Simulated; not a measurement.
# H-type MoS2 bilayer (3R stacking) in a perpendicular field

Aim: how the H-type MoS2 bilayer (3R stacking) screens a field along its normal, and what the field does to its bands. A positive field points along +c.

Method: plane-wave DFT, PBE-D3(BJ), built-in PAW.

**1. Starting point**

The cell holds 6 atoms: 4 S and 2 Mo. Its edges and angles: a = 3.180 Å, b = 3.180 Å, c = 50.025 Å, α = 90.0°, β = 90.0°, γ = 120.0°. Regions: layer 1: 2H-MoS2, 3 atoms (2 S and 1 Mo); layer 2: 2H-MoS2, 3 atoms (2 S and 1 Mo). Vacuum lies along c.

**2. Relaxation**

The starting cell is a guess, so the in-plane lattice and the atoms are relaxed first, with the slab cut off from its images along the normal.

input.yaml

```yaml
crystal:
  lattice:
    - [3.18, 0.0, 0.0]
    - [-1.59, 2.753960784, 0.0]
    - [0.0, 0.0, 50.0251954735]
  atoms:
    - { symbol: S, position: [0.3333333333, 0.6666666667, 0.4047960195] }
    - { symbol: Mo, position: [0.0, 0.0, 0.4374055646] }
    - { symbol: S, position: [0.3333333333, 0.6666666667, 0.4700151097] }
    - { symbol: S, position: [0.6666666667, 0.3333333333, 0.5299848903] }
    - { symbol: Mo, position: [0.3333333333, 0.6666666667, 0.5625944354] }
    - { symbol: S, position: [0.6666666667, 0.3333333333, 0.5952039805] }
  periodic: [true, true, false]
kpoints:
  mp_grid: { grid: [12, 12, 1] }
hamiltonian:
  xc: pbe
  dispersion: d3bj
scf:
  occupations: { method: fermi_dirac, width: 0.05 }
  convergence: { dr2_threshold: 1.0e-09 }
relax:
  f_tol: 0.004
  max_steps: 90
  cell: {}
output:
  write_potential: true
  write_density: true
  volumetric_format: npy
```

Command:

```
$ dft run input.yaml --threads 2 --pin off --max-ram 4096MiB --backend cpu --events-out ev --progress --plain --runs-dir out
```

Numbers of over 12 decimals in the logs are rounded to 6 here.

The log of the run:

```text
Warning: relax.cell: scf.convergence.dr2_threshold = 1e-9 eV is looser than the 1.57383960415e-10 eV advised for a relaxation that steers and ends on the stress (1e-10 eV for each atom of the cell: 6, times the square of relax.cell.stress_2d_tol = 0.05 N/m over 19.5 Å (the atoms' height at the walk's start and 5 Å past either face), 2.561e-2 GPa, over a crystal's default 0.05). What an SCF threshold leaves in a stress goes as its square root, and in the free energy as the threshold itself, and one threshold admits the most on a small cell: [figures from the program's tests cut] Set scf.convergence.dr2_threshold to 1.57383960415e-10 eV or tighter. [rest of the remark cut]
Engine: dft, x86_64-unknown-linux-gnu
Pseudopotentials: kind: paw
Pseudopotential: S, paw, valence charge 6, recommended cutoff 420 eV (normal), S.paw
Pseudopotential: Mo, paw, valence charge 14, recommended cutoff 420 eV (normal), Mo.paw
Functional definition: PBE
  parameter kappa = 0.804
  parameter beta = 0.066725
  exchange = pbe_x(kappa = kappa, mu = beta*pi^2/3)
  correlation = pbe_c(beta = beta)
Crystal: 6 atoms, lattice volume = 438.100 Å³
Basis set: ecut = 420 eV, 8603 PW (Γ), exchange–correlation on 48×48×720 points (8 copies of the dense FFT grid, shifted against one another)
Bands: 32, of which v1, the nominal top of the filled ones, is band 26 counted from 1 (25 counted from 0)
Symmetry: 6 space group operations
Space group: P3m1 (ITA 156), of the structure as read, at distance tolerance 7.6e-5 Å
k-points: 19 of 144 (time reversal used)
Non-local potential: S, projectors of the file, l = 0: 2, l = 1: 2, l = 2: 2
Non-local potential: Mo, projectors of the file, l = 0: 3, l = 1: 2, l = 2: 2, l = 3: 1
PAW form: soft (Blöchl's): semilocal exchange-correlation on the pseudo side does not see the compensation charge
PAW one-centre angular grid: S, 110 points (default); XC on 64 Gauss nodes
PAW one-centre angular grid: Mo, 590 points (default); XC on 64 Gauss nodes
Initial density: superposition of atomic densities (neutral atoms: chi_scale 0, normalization atom), corrected by the library's trained network
Initial wavefunctions: pseudopotential atomic-orbital guess
Functional: x = pbe(κ = 0.804, μ = 0.219515), c = pbe(β = 0.066725)
SCF iter   1: F=—  HF=-13527.579974 eV  |F-HF|=—  |Δ(HF+E_count)|=         —  Δρ=2.91e-3  dr2=1.00e-1  ethr=1.77e-3  ⟨swp⟩=15.1  Hψ=4787  notcnv=0
preconditioner: auto → Resta (q_TF=auto, 1.913 Å⁻¹)  ε∞=3.0  [insulator: Δε(μ)=1.276 eV  Ē_g=7.454 eV  σ=0.050 eV  W_gap=1.00  n_scr=30 (ndim 8)  ℏωp=10.6 eV  f_vac=0.734  D(μ)=0.00/eV (n_scr^D=0)  ε∞_Penn≈3.0  vacuum switching on, ρ_ref=4.0e-3 e/Å³]
SCF iter   2: F=—  HF=-13527.596491 eV  |F-HF|=—  |Δ(HF+E_count)|=   1.65e-2  Δρ=2.42e-3  dr2=1.61e-1  ethr=1.93e-4  ⟨swp⟩=4.2  Hψ=1351  notcnv=0  defer=3
SCF iter   3: F=—  HF=-13527.583742 eV  |F-HF|=—  |Δ(HF+E_count)|=   1.27e-2  Δρ=1.38e-3  dr2=2.20e-3  ethr=1.93e-4  ⟨swp⟩=2.8  Hψ=990  notcnv=0  defer=3
SCF iter   4: F=—  HF=-13527.589139 eV  |F-HF|=—  |Δ(HF+E_count)|=   5.40e-3  Δρ=4.97e-4  dr2=3.06e-3  ethr=4.24e-6  ⟨swp⟩=3.3  Hψ=1432  notcnv=0  defer=3
SCF iter   5: F=—  HF=-13527.588786 eV  |F-HF|=—  |Δ(HF+E_count)|=   3.53e-4  Δρ=1.29e-4  dr2=2.48e-4  ethr=4.24e-6  ⟨swp⟩=3.0  Hψ=968  notcnv=0  defer=3
SCF iter   6: F=—  HF=-13527.588772 eV  |F-HF|=—  |Δ(HF+E_count)|=   1.40e-5  Δρ=4.92e-5  dr2=1.40e-5  ethr=4.77e-7  ⟨swp⟩=3.3  Hψ=1224  notcnv=0  defer=3
SCF iter   7: F=—  HF=-13527.588775 eV  |F-HF|=—  |Δ(HF+E_count)|=   3.41e-6  Δρ=1.68e-5  dr2=9.45e-6  ethr=2.70e-8  ⟨swp⟩=3.5  Hψ=1467  notcnv=0  defer=3
SCF iter   8: F=—  HF=-13527.588776 eV  |F-HF|=—  |Δ(HF+E_count)|=   3.00e-7  Δρ=1.16e-5  dr2=4.86e-6  ethr=1.82e-8  ⟨swp⟩=2.5  Hψ=878  notcnv=0  defer=3
SCF iter   9: F=—  HF=-13527.588644 eV  |F-HF|=—  |Δ(HF+E_count)|=   1.32e-4  Δρ=6.08e-6  dr2=7.49e-7  ethr=9.34e-9  ⟨swp⟩=2.2  Hψ=789  notcnv=0  defer=3
SCF iter  10: F=—  HF=-13527.588644 eV  |F-HF|=—  |Δ(HF+E_count)|=   3.44e-8  Δρ=1.70e-6  dr2=3.98e-8  ethr=1.44e-9  ⟨swp⟩=3.4  Hψ=1198  notcnv=0  defer=3
SCF iter  11: F=—  HF=-13527.588644 eV  |F-HF|=—  |Δ(HF+E_count)|=   4.61e-9  Δρ=1.99e-6  dr2=5.28e-8  ethr=7.66e-11  ⟨swp⟩=3.5  Hψ=1356  notcnv=0  defer=3
SCF iter  12: F=—  HF=-13527.588644 eV  |F-HF|=—  |Δ(HF+E_count)|=   4.90e-9  Δρ=4.98e-7  dr2=7.36e-9  ethr=7.66e-11  ⟨swp⟩=2.5  Hψ=885  notcnv=0  defer=3
SCF iter  13: F=—  HF=-13527.588644 eV  |F-HF|=—  |Δ(HF+E_count)|=  6.20e-10  Δρ=2.27e-7  dr2=1.58e-9  ethr=1.41e-11  ⟨swp⟩=2.7  Hψ=955  notcnv=0  defer=3
SCF iter  14: F=-13527.588644 eV  HF=-13527.588644 eV  |F-HF|=1.20e-10  |Δ(HF+E_count)|=  8.37e-11  Δρ=9.44e-8  dr2=1.09e-10  ethr=1.92e-12  ⟨swp⟩=11.6  Hψ=4698  notcnv=0
SCF 1 converged in 14 iterations: F = -13527.588644 eV  dr2 = 1.09e-10
  greatest PAW one-centre occupation: 0.998 electrons in one spin orbital (limit 2), on the Mo atom at site 4 (counted from 0), in its partial waves of l = 0
relax step   1: F+E_penalty+E_count = -13527.58864389 eV  Δ(F+E_penalty+E_count) = +0.000e0 eV  max|allowed force component| = 1.255e0 eV/Å  Δτ_max = 0.0000 Å  P = -7.558 N/m  Ω = 438.100 Å³  fix = [c, alpha, beta]  reactions: c +0.000 N/m  (14 SCF iters, accepted)
Crystal: 6 atoms, lattice volume = 437.232 Å³
Basis set: ecut = 420 eV, 8567 PW (Γ), exchange–correlation on 48×48×720 points (8 copies of the dense FFT grid, shifted against one another)
Initial density: handed on by an earlier stage of this run
Initial wavefunctions: those handed on with the density
iter 1 solved again at ethr=3.44e-4 eV; its pass at ethr=3.10e-3 eV (dr2=1.79e-1 eV) is discarded
SCF iter   1: F=—  HF=-13527.763683 eV  |F-HF|=—  |Δ(HF+E_count)|=         —  Δρ=6.90e-3  dr2=2.04e-1  ethr=3.44e-4  ⟨swp⟩=3.0  Hψ=5110  notcnv=0
eigensolver tolerance schedule calibrated: the retry pair's looser diagonalisation under-reported the residual by θ = 0.12 (0.13/decade); ethr = c·dr2/N_el runs at the constant in force after the calibration composes with the one it found (an armed cap, an earlier calibration), c = 6.2e-2
preconditioner: auto → Resta (q_TF=auto, 1.913 Å⁻¹)  ε∞=2.9  [insulator: Δε(μ)=0.862 eV  Ē_g=7.823 eV  σ=0.050 eV  W_gap=1.00  n_scr=30 (ndim 8)  ℏωp=10.7 eV  f_vac=0.744  D(μ)=0.00/eV (n_scr^D=0)  ε∞_Penn≈2.9  vacuum switching on, ρ_ref=4.4e-3 e/Å³]
SCF iter   2: F=—  HF=-13527.739452 eV  |F-HF|=—  |Δ(HF+E_count)|=   2.42e-2  Δρ=3.76e-3  dr2=9.72e-2  ethr=2.41e-4  ⟨swp⟩=4.4  Hψ=1422  notcnv=0  defer=1
SCF iter   3: F=—  HF=-13527.729908 eV  |F-HF|=—  |Δ(HF+E_count)|=   9.54e-3  Δρ=2.47e-3  dr2=3.72e-2  ethr=1.15e-4  ⟨swp⟩=3.8  Hψ=1343  notcnv=0  defer=4
[...]
SCF iter   7: F=—  HF=-13527.785197 eV  |F-HF|=—  |Δ(HF+E_count)|=   3.32e-5  Δρ=7.07e-5  dr2=2.09e-4  ethr=1.56e-7  ⟨swp⟩=3.6  Hψ=1531  notcnv=0  defer=1
SCF iter   8: F=—  HF=-13527.785192 eV  |F-HF|=—  |Δ(HF+E_count)|=   5.80e-6  Δρ=5.67e-5  dr2=1.65e-5  ethr=1.56e-7  ⟨swp⟩=2.9  Hψ=958  notcnv=0  defer=1
SCF iter   9: F=—  HF=-13527.785187 eV  |F-HF|=—  |Δ(HF+E_count)|=   4.80e-6  Δρ=9.52e-6  dr2=5.33e-7  ethr=3.17e-8  ⟨swp⟩=3.3  Hψ=1313  notcnv=0  defer=1
SCF iter  10: F=—  HF=-13527.785051 eV  |F-HF|=—  |Δ(HF+E_count)|=   1.36e-4  Δρ=6.88e-6  dr2=5.79e-7  ethr=1.02e-9  ⟨swp⟩=3.4  Hψ=1450  notcnv=0  defer=1
SCF iter  11: F=—  HF=-13527.785051 eV  |F-HF|=—  |Δ(HF+E_count)|=   6.37e-8  Δρ=1.55e-6  dr2=2.28e-8  ethr=1.02e-9  ⟨swp⟩=2.8  Hψ=935  notcnv=0  defer=1
SCF iter  12: F=—  HF=-13527.785051 eV  |F-HF|=—  |Δ(HF+E_count)|=   5.01e-9  Δρ=6.84e-7  dr2=3.69e-9  ethr=4.38e-11  ⟨swp⟩=3.4  Hψ=1450  notcnv=0  defer=1
SCF iter  13: F=-13527.785051 eV  HF=-13527.785051 eV  |F-HF|=3.35e-10  |Δ(HF+E_count)|=  1.13e-10  Δρ=2.31e-7  dr2=9.22e-10  ethr=1.92e-12  ⟨swp⟩=12.6  Hψ=5269  notcnv=0
SCF 3 converged in 13 iterations: F = -13527.785051 eV  dr2 = 9.22e-10
relax step   3: F+E_penalty+E_count = -13527.78505057 eV  Δ(F+E_penalty+E_count) = -5.916e-2 eV  max|allowed force component| = 2.232e-1 eV/Å  Δτ_max = 0.1943 Å  P = +0.437 N/m  Ω = 429.487 Å³  energy of the carried Pulay correction = +2.208e-4 eV  fix = [c, alpha, beta]  reactions: c +0.000 N/m  (13 SCF iters, accepted)
[...]
relax step   4: F+E_penalty+E_count = -13527.79971779 eV  Δ(F+E_penalty+E_count) = -1.467e-2 eV  max|allowed force component| = 1.589e-2 eV/Å  Δτ_max = 0.1350 Å  P = -0.193 N/m  Ω = 431.098 Å³  energy of the carried Pulay correction = +1.791e-4 eV  fix = [c, alpha, beta]  reactions: c -0.000 N/m  (14 SCF iters, accepted)
[...]
relax step   5: F+E_penalty+E_count = -13527.80046016 eV  Δ(F+E_penalty+E_count) = -7.424e-4 eV  max|allowed force component| = 2.877e-2 eV/Å  Δτ_max = 0.0268 Å  P = +0.106 N/m  Ω = 430.684 Å³  energy of the carried Pulay correction = +1.898e-4 eV  fix = [c, alpha, beta]  reactions: c +0.000 N/m  (11 SCF iters, accepted)
[...]
relax step   6: F+E_penalty+E_count = -13527.80048956 eV  Δ(F+E_penalty+E_count) = -2.941e-5 eV  max|allowed force component| = 1.133e-2 eV/Å  Δτ_max = 0.0030 Å  P = -0.021 N/m  Ω = 430.828 Å³  energy of the carried Pulay correction = +1.861e-4 eV  fix = [c, alpha, beta]  reactions: c -0.000 N/m  (8 SCF iters, accepted)
[...]
relax step   7: F+E_penalty+E_count = -13527.80049415 eV  Δ(F+E_penalty+E_count) = -4.585e-6 eV  max|allowed force component| = 6.810e-4 eV/Å  Δτ_max = 0.0006 Å  P = +0.002 N/m  Ω = 430.831 Å³  energy of the carried Pulay correction = +1.860e-4 eV  fix = [c, alpha, beta]  reactions: c +0.000 N/m  (7 SCF iters, accepted)
Initial wavefunctions: pseudopotential atomic-orbital guess (no wavefunctions were taken with the density)
iter 1 solved again at ethr=9.54e-8 eV; its pass at ethr=3.10e-3 eV (dr2=4.96e-5 eV) is discarded
SCF iter   1: F=—  HF=-13527.800400 eV  |F-HF|=—  |Δ(HF+E_count)|=         —  Δρ=1.19e-5  dr2=9.49e-8  ethr=9.54e-8  ⟨swp⟩=6.6  Hψ=8113  notcnv=0
preconditioner: auto → Resta (q_TF=auto, 1.918 Å⁻¹)  ε∞=2.9  [insulator: Δε(μ)=1.188 eV  Ē_g=7.792 eV  σ=0.050 eV  W_gap=1.00  n_scr=30 (ndim 8)  ℏωp=10.7 eV  f_vac=0.742  D(μ)=0.00/eV (n_scr^D=0)  ε∞_Penn≈2.9  vacuum switching on, ρ_ref=4.4e-3 e/Å³]
SCF iter   2: F=—  HF=-13527.800296 eV  |F-HF|=—  |Δ(HF+E_count)|=   1.05e-4  Δρ=5.66e-6  dr2=2.69e-8  ethr=1.82e-10  ⟨swp⟩=4.2  Hψ=1939  notcnv=0
SCF iter   3: F=—  HF=-13527.800296 eV  |F-HF|=—  |Δ(HF+E_count)|=   1.64e-8  Δρ=2.32e-6  dr2=3.11e-8  ethr=5.17e-11  ⟨swp⟩=3.0  Hψ=1262  notcnv=0
SCF iter   4: F=—  HF=-13527.800296 eV  |F-HF|=—  |Δ(HF+E_count)|=  2.11e-10  Δρ=6.43e-7  dr2=2.65e-9  ethr=5.17e-11  ⟨swp⟩=2.7  Hψ=967  notcnv=0
SCF iter   5: F=-13527.800296 eV  HF=-13527.800296 eV  |F-HF|=3.02e-10  |Δ(HF+E_count)|=  2.98e-10  Δρ=2.78e-7  dr2=6.56e-10  ethr=1.92e-12  ⟨swp⟩=15.4  Hψ=5420  notcnv=0
SCF 8 converged in 5 iterations: F = -13527.800296 eV  dr2 = 6.56e-10
relax step   8: F+E_penalty+E_count = -13527.80029556 eV  Δ(F+E_penalty+E_count) = +1.986e-4 eV  max|allowed force component| = 7.135e-4 eV/Å  Δτ_max = 0.0000 Å  P = +0.003 N/m  Ω = 430.831 Å³  fix = [c, alpha, beta]  reactions: c +0.000 N/m  stress off target by 3.36e-3 N/m on what of the cell is left free  SCF on the basis re-selected at this cell (its energy is not comparable with the rows above)  (5 SCF iters)
basis re-selected at this cell: Δ(F+E_penalty+E_count) = +1.986e-4 eV, ΔP = +0.002 N/m vs the last step (what re-selecting the basis moved, of the pressure what is left beyond the Pulay correction that the steps carried, after the strain that the cell walked since its last selection, with what the two solves' SCF thresholds leave and, on support functions, any second-order correction that the steps lacked; it is no m [...]
SCF converged after 5 iterations
Free energy (F): -13527.800296 eV
Harris-Foulkes:  -13527.800296 eV  (|F-HF|=3.02e-10)
Internal energy: -13527.800295 eV  (E = F + TS)
E sigma→0 (E₀):  -13527.800295 eV
Entropy (-TS):   -0.000000 eV (-0.000 meV/atom)
Fermi energy:    -4.832324 eV
--- Per-component energies (eV) ---
  E_band       = -1152.671207
  E_kinetic    = 1313.432641
  E_local      = -253033.790178  (includes V_loc(G=0)·N_el)
  E_nonlocal   = 398.432620
  E_hartree    = 125643.391135
  E_xc         = -757.556273
  E_vxc        = -810.740578  (∫ρ·V_xc dr)
  E_paw        = -8803.145373  (= ΣΔE_a)
  E_vpaw       = -306.788640  (= ΣTr[D̂ρ^β])
  E_aug_tail   = 0.000079  (compensation charges beyond the density's cutoff)
  E_ewald      = 121713.693758
  E_disp       = -2.258705  (pairwise vdW)
  E_smearing   = -0.000000  (= −TS)
  E_closure    = -0.000000  (closes the sum)
  Σ components = -13527.800296   (vs F -13527.800296, Δ=0.00e0)
--- Forces (eV/Å), atoms counted from 1 ---
  atom   1  S      0.00000000    -0.00000000    -0.00052857
  atom   2  Mo    -0.00000000    -0.00000000     0.00004923
  atom   3  S      0.00000000    -0.00000000     0.00050914
  atom   4  S      0.00000000    -0.00000000    -0.00071406
  atom   5  Mo    -0.00000000    -0.00000000    -0.00002894
  atom   6  S      0.00000000    -0.00000000     0.00071004
  max |Σ_I F_I| component: 3.16e-6 eV/Å
--- 2D stress c σ (N/m, compression-positive) ---
        0.003359       0.000000      -0.000000
        0.000000       0.003359       0.000000
       -0.000000       0.000000       0.000000
  P = ½ c Tr σ = 0.0034 N/m
--- Band table (eV; the first three rows and the last of 19) ---
  k-point 0: bands = [... 22 lower, -7.3493, -7.1904, -6.1928, -5.3777, -3.1543, -3.1543, -3.0614, -3.0614, ... 2 higher]
  k-point 1: bands = [... 22 lower, -7.2550, -6.8410, -6.2090, -5.5328, -3.2638, -3.1980, -3.1500, -3.0759, ... 2 higher]
  k-point 2: bands = [... 22 lower, -7.2391, -6.7840, -6.3565, -6.0193, -3.6988, -3.4546, -3.3401, -3.3008, ... 2 higher]
  k-point 18: bands = [... 22 lower, -8.1979, -8.0329, -5.9687, -5.8829, -4.1892, -4.1173, -2.9684, -2.9536, ... 2 higher]
  the weakly bound empty levels are not read free of the cell's end (no_gap_told)
--- Relaxed structure (7 steps of the walk, 7 accepted, 1 SCFs on fresh bases) ---
  F+E_penalty+E_count = -13527.80029556 eV   max|allowed force component| = 7.135e-4 eV/Å   (the final SCF, on the basis selected at the relaxed cell)
  cell:  # Å, volume = 430.8309 Å³
    - [3.153506, 0.0, 0]
    - [-1.576753, 2.731017, 0]
    - [0, 0, 50.0251954735]
  atoms:
    - { symbol: S, position: [0.333333, 0.666667, 0.408517] }
    - { symbol: Mo, position: [-1.8503717076816678e-17, -2.4671622769088907e-17, 0.439854] }
    - { symbol: S, position: [0.333333, 0.666667, 0.471111] }
    - { symbol: S, position: [0.666667, 0.333333, 0.528879] }
    - { symbol: Mo, position: [0.333333, 0.666667, 0.560160] }
    - { symbol: S, position: [0.666667, 0.333333, 0.591479] }
```

Run time: 4.3 min. Hardware: 2 threads of Intel Xeon at 2.50GHz (Skylake/Cascade Lake), shared host; peak memory 0.72 GiB; 8.3 min of CPU time.

The steps of the relaxation:

```csv
step,energy less that of the first step (eV),largest force component (eV/Å),volume (Å³)
1,0.0000,1.2555,438.10
2,-0.1372,0.8296,437.23
3,-0.1964,0.2232,429.49
4,-0.2111,0.0159,431.10
5,-0.2118,0.0288,430.68
6,-0.2118,0.0113,430.83
7,-0.2118,0.0007,430.83
8*,-0.2117,0.0007,430.83
```

Relaxation steps marked * repeat the geometry before them on a plane-wave basis chosen anew for their cell, so energy and pressure can jump there.

Forces are held to the 6 operations that the run works with; a distortion that breaks them can't arise in this run.

```csv
cell as run,before,after,change
a (Å),3.180,3.154,-0.8 %
b (Å),3.180,3.154,-0.8 %
```

The atoms that moved most (Å, along periodic axes as changes of fractional coordinates times the final cell, across vacuum about the mean position):

```csv
atom,dx,dy,dz,length
S6,0.000,0.000,-0.186,0.186
S1,0.000,0.000,0.186,0.186
Mo2,0.000,0.000,0.122,0.122
Mo5,0.000,0.000,-0.122,0.122
S4,0.000,0.000,-0.055,0.055
S3,0.000,0.000,0.055,0.055
```

Final coordinates:

```xyz
6
Lattice="3.1535 0.0000 0.0000 -1.5768 2.7310 0.0000 0.0000 0.0000 50.0252" Properties=species:S:1:pos:R:3
S     0.0000    1.8207   20.4361
Mo    0.0000    0.0000   22.0038
S     0.0000    1.8207   23.5674
S     1.5768    0.9103   26.4573
Mo    0.0000    1.8207   28.0221
S     1.5768    0.9103   29.5889
```

The lattice constant a goes from 3.180 to 3.154 Å.

(Continued in part 2 of 3.)

[Logs are printed without paths, hosts, clocks, repeated set-up lines and the standing remarks that a program may print on its own settings, such as how far it seeks lower states.]

[Hosts, paths, dates, database ids (printed as entryN), source tags and the programs' standing remarks are cut or masked in the printed files.]

[Maps of the electrostatic potential energy from the program leave out the sawtooth potential of an applied field or a dipole correction, so their vacuum need not be flat; planar profiles and work functions include it.]
